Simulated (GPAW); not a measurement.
# Work function of 1T-ZrSSe monolayer at several levels, part 2 of 2

Aim: the work function of both faces of 1T-ZrSSe monolayer, and its spread over functionals and bases. Where a layer proves gapped, the work function hangs on where the smearing puts the Fermi level, and the band edges take its place.

GPAW 26.7.0; GPAW, PAW setups; layer in a repeated cell with vacuum, relaxation of atoms and in-plane cell (the session's first sound run).

So far, upper work function (eV): step 3 (the slab's potential, PBE, GPAW) 5.50; step 4 (self-consistent run: xc = "RPBE") 5.41; step 5 (self-consistent run: xc = "revPBE") 5.41; step 6 (self-consistent run: xc = "vdW-DF2", GPAW, PAW setups, GPAW) 5.82; step 7 (OptPBE vdW: xc = "optPBE-vdW", GPAW, PAW setups, GPAW) 5.69.

## Step 8: Self-consistent run: xc = "LDA"

Level of this step: GPAW, PAW setups; slab in vacuum (GPAW).

The same geometry under LDA, to see how far the functional moves the levels against the vacuum.

run.py

```python
import json
import numpy as np
from ase import Atoms
from gpaw import GPAW, PW

slab = Atoms(
    ['Se', 'Zr', 'S'],
    positions=[
        [1.86835, 1.07870, 8.00000],
        [-0.00000, -0.00000, 9.63753],
        [0.00000, 2.15739, 11.02499]],
    cell=[[3.73671, 0.0, 0.0], [-1.86835, 3.23609, 0.0], [0.0, 0.0, 19.025]],
    pbc=[True, True, False])

slab.calc = GPAW(mode=PW(400), xc='LDA', kpts={'size': (9, 9, 1), 'gamma': True},
                 occupations={'name': 'fermi-dirac', 'width': 0.05}, nbands='160%',
                 convergence={'density': 1e-05}, maxiter=200,
                 poissonsolver={'dipolelayer': 'xy'},
                 symmetry={'tolerance': 1e-3}, txt='slab.txt')
result = {}
energy = slab.get_potential_energy()
fermi = slab.calc.get_fermi_level()
v = slab.calc.get_electrostatic_potential().mean((0, 1)) - fermi
n = slab.calc.get_pseudo_density().mean((0, 1))
L = slab.cell[2, 2]
z = np.arange(len(v)) * L / len(v)
low, high = slab.positions[:, 2].min(), slab.positions[:, 2].max()
below, above = np.interp([low - 5.8, high + 5.8], z, v)
slopes = [np.interp(x, z, np.gradient(v, z)) for x in (low - 5.8, high + 5.8)]
eps = np.array([[slab.calc.get_eigenvalues(k, s) for k in range(len(slab.calc.get_ibz_k_points()))]
                for s in range(slab.calc.get_number_of_spins())]) - fermi
top, bottom = eps[eps < 0].max(), eps[eps > 0].min()
dipole = slab.get_dipole_moment()[2]
print(f'energy {energy:.4f} eV, Fermi level {fermi:.4f} eV, dipole {dipole:.5f} e A')
print(f'potential 5.8 A off the faces, from the Fermi level: lower {below:.4f} eV, upper {above:.4f} eV')
print(f'slope of the potential there: lower {slopes[0]:.5f}, upper {slopes[1]:.5f} eV/A')
print(f'nearest levels on the mesh: {top:.4f} and {bottom:.4f} eV')
print('magnetic moment', round(slab.get_magnetic_moment(), 3))
result.update(energy=energy, fermi=fermi, dipole=dipole, below=below, above=above, slopes=slopes, edges=[top, bottom],
              z=z.tolist(), v=v.tolist(), n=n.tolist(), positions=slab.positions.tolist(),
              forces=slab.get_forces(apply_constraint=False).tolist(), moments=slab.get_magnetic_moments().tolist())
json.dump(result, open('result.json', 'w'))
```

The run is started by

```bash
$ OMP_NUM_THREADS=1 OPENBLAS_NUM_THREADS=1 python run.py
```

Log:

```text
energy -21.1659 eV, Fermi level -2.2044 eV, dipole 0.00505 e A
potential 5.8 A off the faces, from the Fermi level: lower 5.7967 eV, upper 5.7222 eV
slope of the potential there: lower -0.00003, upper 0.00002 eV/A
nearest levels on the mesh: -0.3005 and 0.3587 eV
magnetic moment 0.0
```

Wall time 23 s (1 thread of Arm Neoverse V1, shared host); peak memory 0.19 GiB.

Numbers from this step:

```yaml
dipole_along_the_normal: 0.005046 e·Å
levels_nearest_the_fermi_level_on_the_mesh: -0.3005, 0.3587 eV from the Fermi level
upper_work_function: 5.722 eV
lower_work_function: 5.797 eV
upper_ionisation_energy: 6.023 eV
```

Electrostatic potential energy of an electron (without an applied field's), less the Fermi level, planar mean against z:

z (Å), electrostatic potential energy of an electron (without an applied field's), less the Fermi level, planar mean (eV) and a bar from the least value:
```
      0.0        5.8 ##############################
      0.5        5.8 ##############################
      1.0        5.8 ##############################
      1.5        5.8 ##############################
      2.0        5.8 ##############################
      2.5        5.8 ##############################
      3.0        5.8 ##############################
      3.5        5.8 ##############################
      4.0        5.8 ##############################
      4.5        5.8 ##############################
      5.0        5.8 ##############################
      5.5        5.8 ##############################
      6.0        5.7 ##############################
      6.5        5.3 #############################
      7.0        3.7 ###########################
      7.5       -3.0 #################
      8.0      -14.4 #
      8.5       -6.1 #############
      9.0       -6.1 #############
      9.5      -15.4 
     10.0      -11.7 #####
     10.5       -6.8 ############
     11.0      -13.1 ###
     11.5       -2.3 ##################
     12.0        3.9 ###########################
     12.5        5.4 #############################
     13.0        5.6 ##############################
     13.5        5.7 ##############################
     14.0        5.7 ##############################
     14.5        5.7 ##############################
     15.0        5.7 ##############################
     15.5        5.7 ##############################
     16.0        5.7 ##############################
     16.5        5.7 ##############################
     17.0        5.7 ##############################
     17.5        5.7 ##############################
     18.0        5.7 ##############################
     18.5        5.7 ##############################
```

The highest filled level lies 0.301 eV under the Fermi level, so the ionisation energy from the upper face is 5.722 + 0.301 = 6.023 eV, against 5.845 eV in the base run.

## Step 9: Real-space grid: mode = "fd"

A real-space grid is a second complete basis, so it checks the plane-wave result.

run.py: that of step 8 with these lines changed.

```diff
@@ -3,3 +3,3 @@
 from ase import Atoms
-from gpaw import GPAW, PW
+from gpaw import GPAW
 
@@ -14,3 +14,3 @@
 
-slab.calc = GPAW(mode=PW(400), xc='LDA', kpts={'size': (9, 9, 1), 'gamma': True},
+slab.calc = GPAW(mode='fd', h=0.18, xc='PBE', kpts={'size': (9, 9, 1), 'gamma': True},
                  occupations={'name': 'fermi-dirac', 'width': 0.05}, nbands='160%',
```

Log:

```text
energy -19.2802 eV, Fermi level -5.5204 eV, dipole 0.00307 e A
potential 5.8 A off the faces, from the Fermi level: lower 5.5433 eV, upper 5.4974 eV
slope of the potential there: lower -0.00000, upper 0.00000 eV/A
nearest levels on the mesh: -0.3470 and 0.4054 eV
magnetic moment 0.0
```

Run time: 52 s. Hardware: 1 thread; peak memory 0.34 GiB.

This step gave:

| Property | Result |
| --- | --- |
| dipole along the normal | 0.003071 e·Å |
| levels nearest the Fermi level on the mesh | -0.3470, 0.4054 eV from the Fermi level |
| upper work function | 5.497 eV |
| lower work function | 5.543 eV |
| upper ionisation energy | 5.844 eV |

The electrostatic potential energy of an electron (without an applied field's), less the Fermi level, planar mean by z:

z (Å), electrostatic potential energy of an electron (without an applied field's), less the Fermi level, planar mean (eV) and a bar from the least value:
```
      0.0        5.5 ##############################
      0.5        5.5 ##############################
      1.0        5.5 ##############################
      1.5        5.5 ##############################
      2.0        5.5 ##############################
      2.5        5.5 ##############################
      3.0        5.5 ##############################
      3.5        5.5 ##############################
      4.0        5.5 ##############################
      4.5        5.5 ##############################
      5.0        5.5 ##############################
      5.5        5.5 ##############################
      6.0        5.4 ##############################
      6.5        5.1 #############################
      7.0        3.4 ###########################
      7.5       -3.3 #################
      8.0      -14.7 #
      8.5       -6.3 #############
      9.0       -6.4 #############
      9.5      -15.7 
     10.0      -12.0 #####
     10.5       -7.0 ############
     11.0      -13.3 ###
     11.5       -2.5 ###################
     12.0        3.7 ###########################
     12.5        5.1 #############################
     13.0        5.4 ##############################
     13.5        5.5 ##############################
     14.0        5.5 ##############################
     14.5        5.5 ##############################
     15.0        5.5 ##############################
     15.5        5.5 ##############################
     16.0        5.5 ##############################
     16.5        5.5 ##############################
     17.0        5.5 ##############################
     17.5        5.5 ##############################
     18.0        5.5 ##############################
     18.5        5.5 ##############################
```

The highest filled level lies 0.347 eV under the Fermi level, so the ionisation energy from the upper face is 5.497 + 0.347 = 5.844 eV, against 5.845 eV in the base run.

## Step 10: Atomic orbitals: mode = "lcao"

Atom-centred orbitals end a few angstrom from the surface, which tests how much the density's tail matters.

run.py: that of step 9 with these lines changed.

```diff
@@ -14,4 +14,4 @@
 
-slab.calc = GPAW(mode='fd', h=0.18, xc='PBE', kpts={'size': (9, 9, 1), 'gamma': True},
-                 occupations={'name': 'fermi-dirac', 'width': 0.05}, nbands='160%',
+slab.calc = GPAW(mode='lcao', basis='dzp', h=0.18, xc='PBE', kpts={'size': (9, 9, 1), 'gamma': True},
+                 occupations={'name': 'fermi-dirac', 'width': 0.05}, nbands='120%',
                  convergence={'density': 1e-05}, maxiter=200,
```

Log:

```text
energy -18.5409 eV, Fermi level -5.5092 eV, dipole -0.00178 e A
potential 5.8 A off the faces, from the Fermi level: lower 5.4959 eV, upper 5.5226 eV
slope of the potential there: lower 0.00000, upper 0.00000 eV/A
nearest levels on the mesh: -0.2924 and 0.3506 eV
magnetic moment 0.0
```

Elapsed: 41 s, on 1 thread; peak memory 0.25 GiB.

Numbers from this step:

```yaml
dipole_along_the_normal: -0.001782 e·Å
levels_nearest_the_fermi_level_on_the_mesh: -0.2924, 0.3506 eV from the Fermi level
upper_work_function: 5.523 eV
lower_work_function: 5.496 eV
upper_ionisation_energy: 5.815 eV
```

Electrostatic potential energy of an electron (without an applied field's), less the Fermi level, planar mean against z:

z (Å), electrostatic potential energy of an electron (without an applied field's), less the Fermi level, planar mean (eV) and a bar from the least value:
```
      0.0        5.5 ##############################
      0.5        5.5 ##############################
      1.0        5.5 ##############################
      1.5        5.5 ##############################
      2.0        5.5 ##############################
      2.5        5.5 ##############################
      3.0        5.5 ##############################
      3.5        5.5 ##############################
      4.0        5.5 ##############################
      4.5        5.5 ##############################
      5.0        5.5 ##############################
      5.5        5.5 ##############################
      6.0        5.4 ##############################
      6.5        5.1 #############################
      7.0        3.5 ###########################
      7.5       -3.3 ##################
      8.0      -14.8 ##
      8.5       -6.5 #############
      9.0       -6.6 #############
      9.5      -15.9 
     10.0      -12.2 #####
     10.5       -7.2 ############
     11.0      -13.3 ####
     11.5       -2.5 ###################
     12.0        3.8 ############################
     12.5        5.2 ##############################
     13.0        5.5 ##############################
     13.5        5.5 ##############################
     14.0        5.5 ##############################
     14.5        5.5 ##############################
     15.0        5.5 ##############################
     15.5        5.5 ##############################
     16.0        5.5 ##############################
     16.5        5.5 ##############################
     17.0        5.5 ##############################
     17.5        5.5 ##############################
     18.0        5.5 ##############################
     18.5        5.5 ##############################
```

The highest filled level lies 0.292 eV under the Fermi level, so the ionisation energy from the upper face is 5.523 + 0.292 = 5.815 eV, against 5.845 eV in the base run.

## Step 11: The ladder

Times are for 1 thread of Arm Neoverse V1, shared host. The series side by side:

```csv
no.,run,upper ionisation energy (eV),time,memory (GiB)
1,pw,5.845,24 s,0.19
2,RPBE,5.779,24 s,0.19
3,revPBE,5.772,23 s,0.2
4,vdW DF2,6.205,33 s,0.35
5,optPBE vdW,6.059,32 s,0.35
6,LDA,6.023,23 s,0.19
7,fd,5.844,52 s,0.34
8,lcao,5.815,41 s,0.25
```

## Step 12: Side by side

Results and costs are gathered.

This step: comparison of work functions, dipole and cost (GPAW 26.7.0).

Ladder, by row:

```csv
step,code,"work function, upper (eV)","work function, lower (eV)",dipole (e Å),wall time (s),peak memory (GiB),threads
pw,GPAW,5.498,5.544,0.003129,23.55,0.19,1
RPBE,GPAW,5.411,5.452,0.002804,23.56,0.19,1
revPBE,GPAW,5.41,5.452,0.00289,23.42,0.2,1
vdW-DF2,GPAW,5.817,5.856,0.002684,32.62,0.35,1
optPBE-vdW,GPAW,5.69,5.74,0.00335,32.48,0.35,1
LDA,GPAW,5.722,5.797,0.005046,22.62,0.19,1
fd,GPAW,5.497,5.543,0.003071,52.23,0.34,1
lcao,GPAW,5.523,5.496,-0.001782,40.95,0.25,1
```

## Step 13: Summary of results

```json
{"work function, upper and lower face (Fermi level placed in the gap by the smearing)": "5.498 and 5.544 eV", "ionisation energy from the upper face (highest filled level on the mesh)": "5.84 eV", "electron affinity from the upper face (lowest empty Kohn-Sham level on the mesh)": "5.09 eV", "dipole along the normal": "0.00313 e Å"}
```

What this shows: With plane waves and PBE the ionisation energy from the upper face is 5.84 eV and the Kohn-Sham electron affinity 5.09 eV. The levels nearest the Fermi level on the mesh lie 0.751 eV apart, so the slab is gapped there: the smearing puts the Fermi level inside the gap, and from either face the ionisation energy is the work function plus 0.35 eV. Both are Kohn-Sham levels on the mesh, and semilocal gaps are too small, so the affinity tends to come out too large and the ionisation energy too small. Work functions of a gapped slab move with the place of the Fermi level in the gap; over the runs without a planted fault the highest filled level on the mesh lies 5.77 (revPBE) to 6.21 eV (vdW-DF2) under the upper vacuum level. The layer's cell and atoms come from the relaxation; spin-orbit coupling and temperature are left out.

[Logs are printed without paths, hosts, clocks, repeated set-up lines and the standing remarks that a program may print on its own settings, such as how far it seeks lower states.]

[Hosts, paths, dates, database ids (printed as entryN), source tags and the programs' standing remarks are cut or masked in the printed files.]
